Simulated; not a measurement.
# SiTe2 monolayer (2H): phonon inputs changed

Wanted: the effect of changed and faulty phonon settings on SiTe2 monolayer (2H).

Program: an electronic-structure code. Level of theory: DFT PBEsol, scalar-relativistic, plane waves, PAW; PAW set soft_1. Results are calculated unless marked as measured.

### 1. The structure

The cell holds 3 atoms: 1 Si and 2 Te. Cell: a = 3.510 Å, b = 3.510 Å, c = 31.000 Å, α = 90.0°, β = 90.0°, γ = 120.0°. Vacuum lies along c.

### 2. Linear response at the zone centre

The cell comes from relaxations at this level that are not shown. The zone centre comes first: it holds the modes that light can see, as far as symmetry allows. No field response is asked, since the mesh shows no gap.

Contents of input.yaml:

```yaml
crystal:
  lattice:
    - [3.5097188352, 0.0, 0.0]
    - [-1.7548594176, 3.0395056715, 0.0]
    - [0.0, 0.0, 31.0]
  atoms:
    - { symbol: Si, position: [0.3333333333, 0.6666666667, 0.3225806452] }
    - { symbol: Te, position: [0.6666666667, 0.3333333333, 0.3837394854] }
    - { symbol: Te, position: [0.6666666667, 0.3333333333, 0.2614218049] }
  periodic: [true, true, false]
kpoints:
  mp_grid: { grid: [18, 18, 1] }
hamiltonian:
  xc: pbesol
  pseudopotentials: { kind: paw, paw: { folder: soft_1 }, xc_functional: pbe }
scf:
  occupations: { method: methfessel_paxton, width: 0.2 }
output:
  eigenvalues: true
phonons:
  method: dfpt
```

Command:

```
> dft run input.yaml --threads 4 --pin off --max-ram 16384MiB --backend cpu --events-out ev --progress --plain --runs-dir out
```

Numbers of over 12 decimals in the logs are rounded to 6 here.

The log of the run:

```text
Warning: crystal.symmetry: narrowed to the stabiliser of the run's FFT grids — unitary ops 12 → 6. A phonons.method: dfpt run fills in the rows of the dynamical matrix that it does not solve by its symmetry operations, which is exact only for operations that map its FFT grids onto themselves: filled in by any other, the frequencies could depend on the order in which like atoms are typed, or, by more than the grids' own error, on where the crystal sits among the grids' points. Excluded: 6 operations. The run can therefore solve more perturbations, solve them on more k-points, or both, and cost more. [rest of the remark cut]
Engine: dft, aarch64-unknown-linux-gnu
Pseudopotentials: kind: paw
Pseudopotential: Si, paw, valence charge 4, recommended cutoff 420 eV (normal), soft_1/Si.paw
Pseudopotential: Te, paw, valence charge 16, recommended cutoff 420 eV (normal), soft_1/Te.paw
Functional definition: PBEsol
  exchange = pbesol_x
  correlation = pbesol_c
Crystal: 3 atoms, lattice volume = 330.702 Å³
Basis set: ecut = 420 eV, 6421 PW (Γ), exchange–correlation on 48×48×432 points (8 copies of the dense FFT grid, shifted against one another)
Bands: 22, of which v1, the nominal top of the filled ones, is band 18 counted from 1 (17 counted from 0)
Symmetry: 12 space group operations
k-points: 91 of 324 (irreducible under 2 space group operations, time reversal used)
Non-local potential: Si, projectors of the file, l = 0: 2, l = 1: 2, l = 2: 1
Non-local potential: Te, projectors of the file, l = 0: 2, l = 1: 2, l = 2: 2, l = 3: 1
PAW form: soft (Blöchl's): semilocal exchange-correlation on the pseudo side does not see the compensation charge
PAW frozen core: Si, regenerated for the run's functional, and the local potential with it (the file was generated under x = pbe(κ = 0.804, μ = 0.219515), c = pbe(β = 0.066725))
PAW frozen core: Te, regenerated for the run's functional, and the local potential with it (the file was generated under x = pbe(κ = 0.804, μ = 0.219515), c = pbe(β = 0.066725))
PAW one-centre angular grid: Si, 110 points (default); XC on 64 Gauss nodes
PAW one-centre angular grid: Te, 590 points (default); XC on 64 Gauss nodes
Initial density: superposition of atomic densities (neutral atoms: chi_scale 0, normalization atom)
Initial wavefunctions: pseudopotential atomic-orbital guess
Functional: x = pbesol(κ = 0.804, μ = 0.123457), c = pbesol(β = 0.046)
iter 1 solved again at ethr=1.86e-3 eV; its pass at ethr=3.10e-3 eV (dr2=6.71e-1 eV) is discarded
SCF iter   1: F=—  HF=-14424.024565 eV  |F-HF|=—  |Δ(HF+E_count)|=         —  Δρ=8.71e-3  dr2=6.94e-1  ethr=1.86e-3  ⟨swp⟩=1.5  Hψ=19318  notcnv=0
preconditioner: auto → LDOS  [metal: Δε(μ)=0.107 eV  Ē_g=8.187 eV  σ=0.200 eV  W_gap=0.41  n_scr=18 (ndim 8)  ℏωp=8.2 eV  f_vac=0.732  D(μ)=1.50/eV (n_scr^D=8)  β→1.0]
SCF iter   2: F=—  HF=-14423.947780 eV  |F-HF|=—  |Δ(HF+E_count)|=   7.68e-2  S|Δr|=    0.00e0  Δρ=4.42e-3  dr2=3.20e-1  ethr=1.86e-3  ⟨swp⟩=4.9  Hψ=5811  notcnv=0  defer=11
SCF iter   3: F=—  HF=-14423.897961 eV  |F-HF|=—  |Δ(HF+E_count)|=   4.98e-2  S|Δr|=    0.00e0  Δρ=1.57e-3  dr2=2.10e-2  ethr=8.90e-4  ⟨swp⟩=3.9  Hψ=5228  notcnv=0  defer=13
SCF iter   4: F=—  HF=-14423.893603 eV  |F-HF|=—  |Δ(HF+E_count)|=   4.36e-3  S|Δr|=    0.00e0  Δρ=2.12e-4  dr2=3.33e-4  ethr=5.83e-5  ⟨swp⟩=3.9  Hψ=4780  notcnv=0  defer=10
SCF iter   5: F=—  HF=-14423.893599 eV  |F-HF|=—  |Δ(HF+E_count)|=   4.04e-6  S|Δr|=    0.00e0  Δρ=5.73e-5  dr2=1.46e-5  ethr=9.26e-7  ⟨swp⟩=3.5  Hψ=4170  notcnv=0  defer=10
SCF iter   6: F=—  HF=-14423.893606 eV  |F-HF|=—  |Δ(HF+E_count)|=   6.94e-6  S|Δr|=    0.00e0  Δρ=6.24e-6  dr2=7.15e-8  ethr=4.05e-8  ⟨swp⟩=3.6  Hψ=4515  notcnv=0  defer=10
SCF iter   7: F=—  HF=-14423.893649 eV  |F-HF|=—  |Δ(HF+E_count)|=   4.39e-5  S|Δr|=    0.00e0  Δρ=1.09e-6  dr2=9.10e-9  ethr=1.99e-10  ⟨swp⟩=3.8  Hψ=4934  notcnv=0  defer=8
SCF iter   8: F=—  HF=-14423.893649 eV  |F-HF|=—  |Δ(HF+E_count)|=   2.02e-8  S|Δr|=    0.00e0  Δρ=1.84e-7  dr2=1.12e-10  ethr=2.53e-11  ⟨swp⟩=3.7  Hψ=4461  notcnv=0  defer=8
SCF iter   9: F=-14423.893649 eV  HF=-14423.893649 eV  |F-HF|=4.71e-10  |Δ(HF+E_count)|=   1.83e-9  S|Δr|=    0.00e0  Δρ=3.38e-8  dr2=3.82e-12  ethr=1.00e-12  ⟨swp⟩=18.2  Hψ=18248  notcnv=0
SCF 1 converged in 9 iterations: F = -14423.893649 eV  dr2 = 3.82e-12
  greatest PAW one-centre occupation: 0.998 electrons in one spin orbital (limit 2), on the Te atom at site 1 (counted from 0), in its partial waves of l = 2
DFPT response loops at Γ: preconditioner auto → none (partly filled bands, converged f_vac=0.737); β = 0.50; Broyden in place of MSR1
SCF converged after 9 iterations
Stability not checked: this state was not tested for a lower state beside it, because cold or Methfessel-Paxton smearing, or corrected tetrahedra, fill the levels in a way that the test cannot read (fill_not_monotonic; see scf.lower_state_search)
Free energy (F): -14423.893649 eV
Harris-Foulkes:  -14423.893649 eV  (|F-HF|=4.71e-10)
Internal energy: -14423.896667 eV  (E = F + TS)
E sigma→0 (E₀):  -14423.894404 eV
Entropy (-TS):   0.003017 eV (1.006 meV/atom)
Fermi energy:    -4.779828 eV
--- Per-component energies (eV) ---
  E_band       = -991.816933
  E_kinetic    = 385.501612
  E_local      = -64900.530462  (includes V_loc(G=0)·N_el)
  E_nonlocal   = 157.512941
  E_hartree    = 32203.851884
  E_xc         = -299.786222
  E_vxc        = -252.498240  (∫ρ·V_xc dr)
  E_paw        = -9681.933359  (= ΣΔE_a)
  E_vpaw       = -789.507023  (= ΣTr[D̂ρ^β])
  E_aug_tail   = 0.000221  (compensation charges beyond the density's cutoff)
  E_ewald      = 27710.705535
  E_core_change = 0.781183  (= ΣΔE_core)
  E_smearing   = 0.003017  (= −TS)
  E_closure    = -0.000000  (closes the sum)
  Σ components = -14423.893649   (vs F -14423.893649, Δ=0.00e0)
--- Band table (eV; the first three rows and the last of 91) ---
  k-point 0: bands = [... 14 lower, -4.0915, -4.0915, -3.5170, -2.8942, -2.8942, -1.0663, -1.0663, -0.7247]
  k-point 1: bands = [... 14 lower, -4.6976, -4.2234, -3.3034, -3.2640, -2.9832, -1.2322 (-1.2322°), -0.9448, -0.6327]
  k-point 2: bands = [... 14 lower, -5.7311, -4.5475, -4.2248, -3.2209, -3.0869, -1.6344 (-1.6344°), -0.6767, -0.4520]
  k-point 90: bands = [... 14 lower, -8.9712, -8.6429, -7.1115, -5.7303, -4.9711, -2.9787, -0.8828, -0.2245]
  ° read free of the cell's end (the report's vacuum.weakly_bound_levels)
--- Phonons (Γ-DFPT): 6 representative perturbations + reference, on 91 of 324 k-points (Σ response iterations 22) ---
  ASR residual: 1.670e-5 → 0.000e0 eV/Å²; symmetrization residual: 8.269e-6 eV/Å²
  The last average, over the group as it would stand without the narrowing to the FFT grids, took up to 5.262e-7 eV/Å² of the zone centre's force constants
  ASR residual per site (eV/Å²): 1.67e-5 8.39e-6 8.27e-6
  Γ frequencies (cm⁻¹): 0.00 0.00 0.00 61.97 61.97 131.89 174.37 174.37 193.58
  non-analytic LO–TO correction: not included (Born effective charges unavailable; polar crystals: no LO–TO splitting at Γ)
```

The job ended after 2 min (4 threads of Arm Neoverse V1, shared host; peak memory 2.2 GiB; 7.5 min of CPU time).

The column dr2 measures how far the density is from self-consistency, as an energy; F and HF (Harris–Foulkes) agree once it is small.

Numbers from this step:

* gap on the k-mesh: 0 eV
* sum-rule residual before enforcement: 1.67e-5 eV/Å²
* point group: -6m2
* area per atom: 3.556 Å²
* highest optical mode at the zone centre (no LO-TO term): 193.6 cm⁻¹
* lowest optical zone-centre mode: 61.97 cm⁻¹

Patterns of degenerate modes are one choice out of their space. The modes at Γ (shares of kinetic energy by element, %):

| mode | frequency (cm⁻¹) | symmetry | Si % | Te % |
| --- | --- | --- | --- | --- |
| 1 | 0.0 | acoustic | 10 | 90 |
| 2 | 0.0 | acoustic | 10 | 90 |
| 3 | 0.0 | acoustic | 10 | 90 |
| 4 | 62.0 | E'' | 0 | 100 |
| 5 | 62.0 | E'' | 0 | 100 |
| 6 | 131.9 | A1' | 0 | 100 |
| 7 | 174.4 | E' | 90 | 10 |
| 8 | 174.4 | E' | 90 | 10 |
| 9 | 193.6 | A2'' | 90 | 10 |

Displacements in mode 4 (62.0 cm⁻¹), the largest set to 1:
```
Si1  0.00  0.00  0.00
Te2  0.14  1.00  0.00
Te3 -0.14 -1.00  0.00
```

Displacements in mode 7 (174.4 cm⁻¹), the largest set to 1:
```
Si1  0.00  1.00  0.00
Te2  0.00 -0.11  0.00
Te3  0.00 -0.11  0.00
```

Before it was imposed, the acoustic sum rule was missed by 1.7e-5 eV/Å². Small misses are needed for a sound result but don't prove that mesh and cutoff are converged. The lowest optical mode is real, 62.0 cm⁻¹.

### 3. Response at finite wavevector

Stability and thermal properties need the whole zone. Linear response on a 6×6×1 q mesh gives force constants as far as a supercell of that size would.

input.yaml, as its differences from that of step 2:

```diff
@@ -21 +21,10 @@
   method: dfpt
+  qmesh: [6, 6, 1]
+  temperatures: { t_max: 1000, t_step: 50 }
+  qpath:
+    path:
+      - [0.0, 0.0, 0.0]
+      - [0.5, 0.0, 0.0]
+      - [0.33333333, 0.33333333, 0.0]
+      - [0.0, 0.0, 0.0]
+    npoints: 10
```

The log of the run:

```text
[...]
Crystal: 3 atoms, lattice volume = 330.702 Å³
Basis set: ecut = 420 eV, 6421 PW (Γ), exchange–correlation on 48×48×432 points (8 copies of the dense FFT grid, shifted against one another)
Bands: 22, of which v1, the nominal top of the filled ones, is band 18 counted from 1 (17 counted from 0)
Symmetry: 12 space group operations
k-points: 37 of 324 (irreducible under 6 space group operations, time reversal used)
[...]
SCF iter   9: F=-14423.893649 eV  HF=-14423.893649 eV  |F-HF|=2.29e-10  |Δ(HF+E_count)|=   1.71e-9  S|Δr|=    0.00e0  Δρ=3.06e-8  dr2=3.55e-12  ethr=1.00e-12  ⟨swp⟩=18.4  Hψ=7382  notcnv=0
SCF 1 converged in 9 iterations: F = -14423.893649 eV  dr2 = 3.55e-12
[...]
phonons: the bands overlap, so this run is a metal and interpolates without the dipole-dipole term. If the crystal is really an insulator or semiconductor, its LO-TO splitting is missing
NSCF: frozen V_eff on 37 k-points
WARN: eigensolver did not converge in 4 slots of this pass, the one above among them; of largest residual over every band (k=5): 1 band(s) unlocked (lowest unlocked band 21, counted from 0; max residual 2.16e-4 eV among the unlocked bands, 2.16e-4 eV over every band); of lowest unlocked band (k=5): band 21
[...]
DFPT response loops at q = (0, 0, 0) (fractional): preconditioner auto → none (partly filled bands, converged f_vac=0.737); β = 0.50; Broyden in place of MSR1
[...]
SCF converged after 9 iterations
[...]
Free energy (F): -14423.893649 eV
[...]
Internal energy: -14423.896667 eV  (E = F + TS)
E sigma→0 (E₀):  -14423.894404 eV
Entropy (-TS):   0.003017 eV (1.006 meV/atom)
Fermi energy:    -4.779828 eV
[...]
--- Band table (eV; the first three rows and the last of 37) ---
  k-point 0: bands = [... 14 lower, -4.0915, -4.0915, -3.5170, -2.8942, -2.8942, -1.0663, -1.0663, -0.7247]
  k-point 1: bands = [... 14 lower, -4.6976, -4.2234, -3.3034, -3.2640, -2.9832, -1.2322 (-1.2322°), -0.9448, -0.6327]
  k-point 2: bands = [... 14 lower, -5.7311, -4.5475, -4.2248, -3.2209, -3.0869, -1.6344 (-1.6344°), -0.6767, -0.4520]
  k-point 36: bands = [... 14 lower, -9.4658, -8.2834, -8.2683, -5.3594, -5.2635, -3.9979, -1.2225, 0.6268]
  ° read free of the cell's end (the report's vacuum.weakly_bound_levels)
--- Phonons (Γ-DFPT): 6 representative perturbations + reference (Σ response iterations 22) ---
  ASR residual: 1.937e-5 → 0.000e0 eV/Å²; symmetrization residual: 7.269e-6 eV/Å²
[...]
ASR residual per site (eV/Å²): 1.42e-5 1.94e-5 1.84e-5
  Γ frequencies (cm⁻¹): 0.00 0.00 0.00 61.97 61.97 131.89 174.37 174.37 193.58
--- Phonons (arbitrary-q DFPT): 7 irreducible q on the 6×6×1 mesh ---
  q = [0.0000, 0.0000, 0.0000] (star 1, of the zone-centre solve; hermiticity 2.94e-6, symmetrization 1.47e-12, taken by the last average 2.02e-7): -0.00 -0.00 0.00 61.97 61.97 131.89 174.37 174.37 193.58
  q = [0.0000, 0.1667, 0.0000] (star 6, 9 solved perturbations on 171 of 324 k-point pairs; hermiticity 3.43e-6, symmetrization 2.17e-9, taken by the last average 6.48e-7): -10.15 29.39 52.35 63.70 68.57 115.04 171.41 186.13 194.90
[...]
q = [0.1667, 0.1667, 0.0000] (star 6, 6 solved perturbations in 1485 linear systems a pass and spin channel, the states on 324 of 324 k-point pairs; hermiticity 9.99e-7, symmetrization 1.18e-9, taken by the last average 1.62e-7): -4.82 45.86 69.28 76.95 78.41 108.56 187.55 190.66 224.83
[...]
sum rule: each row above includes the acoustic sum rule's correction from the zone centre's row sums; it moved no ω² by more than (0.37 cm⁻¹)²
  mesh force constants: q→R imaginary residual 1.36e-18; ASR residual 1.937e-5 → 0.000e0 eV/Å²; symmetrization residual 3.553e-15 eV/Å²
  interpolated dispersion: 31 rows × 9 modes
  density of states and harmonic sums: on the 24×24×1 q-mesh, interpolated from the force constants of a 6×6×1 supercell (no non-analytic term)
  largest difference from the sums on the solved wave vectors: F 1.06e-1 eV, S 1.31e-4 and C_V 2.51e-5 eV/K
  zero-point energy: 0.061644 eV/cell   skipped modes (ω ≤ 0): 16, of them read as no rigid motion or as one in doubt: 13 (2.031e-1 modes/cell left out, lowest -17.42 cm⁻¹)   left out of the sums: 2.31e-2 of the cell's modes: C_V's classical limit lies that fraction below 3 k_B per atom; for a crystal, a wire or a layer, F and S can be off by more, and a phonons.interpolated_qmesh denser along its periods is the remedy for the sampling
```

Wall time 31 min (4 threads); peak memory 4.7 GiB.

Numbers from this step:

```
sum-rule residual before enforcement                    : 1.94e-5 eV/Å²
lowest frequency on the path                            : -17.28 cm⁻¹
highest frequency on the path or at a solved wavevector : 258.4 cm⁻¹
lowest mode on the q mesh (acoustic modes at Γ apart)   : -10.15 cm⁻¹
```

Frequencies (cm⁻¹) solved at each irreducible wavevector; negative means imaginary. Frequencies by wavevector, by row:

| q in reciprocal lattice units | star | mode 1 | mode 2 | mode 3 | mode 4 | mode 5 | mode 6 | mode 7 | mode 8 | mode 9 |
| --- | --- | --- | --- | --- | --- | --- | --- | --- | --- | --- |
| 0 0 0 | 1 | 0 | 0 | 0 | 62 | 62 | 131.9 | 174.4 | 174.4 | 193.6 |
| 0 0.1667 0 | 6 | -10.2 | 29.4 | 52.4 | 63.7 | 68.6 | 115 | 171.4 | 186.1 | 194.9 |
| 0 0.3333 0 | 6 | 28.8 | 45.8 | 73.9 | 75.6 | 86 | 103.3 | 150.1 | 185.7 | 233.2 |
| 0 -0.5 0 | 3 | -9 | 50.1 | 76.2 | 87.9 | 96.3 | 116.6 | 123.9 | 192.1 | 257.8 |
| 0.1667 0.1667 0 | 6 | -4.8 | 45.9 | 69.3 | 77 | 78.4 | 108.6 | 187.6 | 190.7 | 224.8 |
| 0.1667 0.3333 0 | 12 | 37.1 | 54.9 | 58.9 | 84.1 | 94.9 | 103.2 | 173.7 | 196 | 247.4 |
| 0.3333 0.3333 0 | 2 | 48.1 | 63.7 | 77.8 | 79.6 | 99.9 | 109.8 | 165.9 | 204.7 | 258.4 |

Symmetry leaves 7 wavevectors to solve. The lowest mode among them, the acoustic zeros apart, lies at q = (0, 0.167, 0) and is imaginary, 10.2i cm⁻¹, so the energy falls along it. Between them the interpolated path dips to 17i cm⁻¹.

### 4. Test: Raman by displacements

The change under test: Raman by displacements. Against the base run the input also has a cap on SCF iterations.

This step: DFT PBEsol, scalar-relativistic, plane waves, PAW.

input.yaml, the sections that differ from step 3:

```yaml
scf:
  occupations: { method: methfessel_paxton, width: 0.2 }
  max_iter: 90
phonons:
  method: fd
  supercell: [1, 1, 1]
  raman: true
# crystal, kpoints, hamiltonian, output: as in step 3
```

The log of the run:

```text
Error: invalid value for `phonons.raman`: set with method: fd — Raman tensors are formed of the response to a field inside a basis, which finite displacements do not solve; remove raman or use method: dfpt
```

Elapsed: 0.04 s, on 4 threads; peak memory 0.033 GiB.

The input was rejected at the start.

The program's message: “Error: invalid value for `phonons.raman`: set with method: fd — Raman tensors are formed of the response to a field inside a basis, which finite displacements do not solve; remove raman or use method: …”

The fault put into the input: Raman tensors asked of finite displacements.

### 5. Test: symmetry off

The change under test: symmetry off. The result should not change, only the cost. Against the base run the input also has no q mesh.

This step: DFT PBEsol, scalar-relativistic, plane waves, PAW; PAW set soft_1.

input.yaml, the sections that differ from step 4:

```yaml
crystal:
  lattice:
    - [3.5097188352, 0.0, 0.0]
    - [-1.7548594176, 3.0395056715, 0.0]
    - [0.0, 0.0, 31.0]
  atoms:
    - { symbol: Si, position: [0.3333333333, 0.6666666667, 0.3225806452] }
    - { symbol: Te, position: [0.6666666667, 0.3333333333, 0.3837394854] }
    - { symbol: Te, position: [0.6666666667, 0.3333333333, 0.2614218049] }
  symmetry: { detect: false }
  periodic: [true, true, false]
scf:
  occupations: { method: methfessel_paxton, width: 0.2 }
phonons:
  method: dfpt
# kpoints, hamiltonian, output: as in step 4
```

The log of the run:

```text
[...]
Crystal: 3 atoms, lattice volume = 330.702 Å³
Basis set: ecut = 420 eV, 6421 PW (Γ), exchange–correlation on 48×48×432 points (8 copies of the dense FFT grid, shifted against one another)
Bands: 22, of which v1, the nominal top of the filled ones, is band 18 counted from 1 (17 counted from 0)
Symmetry: 1 space group operations
k-points: 164 of 324 (time reversal used)
[...]
SCF iter  10: F=-14423.893649 eV  HF=-14423.893649 eV  |F-HF|=9.28e-11  |Δ(HF+E_count)|=   1.82e-9  S|Δr|=    0.00e0  Δρ=1.80e-8  dr2=8.98e-13  ethr=1.00e-12  ⟨swp⟩=16.9  Hψ=31065  notcnv=0
SCF 1 converged in 10 iterations: F = -14423.893649 eV  dr2 = 8.98e-13
[...]
SCF converged after 10 iterations
[...]
Free energy (F): -14423.893649 eV
[...]
Internal energy: -14423.896667 eV  (E = F + TS)
E sigma→0 (E₀):  -14423.894404 eV
Entropy (-TS):   0.003017 eV (1.006 meV/atom)
Fermi energy:    -4.779829 eV
[...]
--- Band table (eV; the first three rows and the last of 164) ---
  k-point 0: bands = [... 14 lower, -4.0915, -4.0915, -3.5170, -2.8942, -2.8942, -1.0663, -1.0663, -0.7247]
  k-point 1: bands = [... 14 lower, -4.6976, -4.2234, -3.3034, -3.2640, -2.9832, -1.2322 (-1.2322°), -0.9448, -0.6327]
  k-point 2: bands = [... 14 lower, -5.7311, -4.5476, -4.2248, -3.2209, -3.0869, -1.6344 (-1.6344°), -0.6767, -0.4520]
  k-point 163: bands = [... 14 lower, -9.0258, -6.3725, -6.2661, -5.7363, -4.8685, -2.8995, -2.2598, -0.6073]
  ° read free of the cell's end (the report's vacuum.weakly_bound_levels)
[...]
k mesh reduced under 1 symmetry operation, with k and −k counted as one. Each operation leaves every solved perturbation unchanged. A smaller set is not used because the run's symmetry group and k mesh have no further operation
  ASR residual: 2.306e-5 → 0.000e0 eV/Å²; symmetrization residual: 8.030e-6 eV/Å²
  ASR residual per site (eV/Å²): 1.68e-5 2.31e-5 1.58e-6
  Γ frequencies (cm⁻¹): 0.00 0.00 0.00 61.97 61.97 131.89 174.37 174.37 193.58
[...]
```

Elapsed: 5.1 min, on 4 threads; peak memory 3.4 GiB.

Numbers from this step:

```
sum-rule residual before enforcement : 2.31e-5 eV/Å²
```

Patterns of degenerate modes are one choice out of their space. The modes at Γ (shares of kinetic energy by element, %):

(Unchanged from step 2.)

With symmetry off the modes at Γ move by less than 0.1 cm⁻¹.

(Continued in part 2 of 2.)

[Logs are printed without paths, hosts, clocks, repeated set-up lines and the standing remarks that a program may print on its own settings, such as how far it seeks lower states.]

[Hosts, paths, dates, database ids (printed as entryN), source tags and the programs' standing remarks are cut or masked in the printed files.]
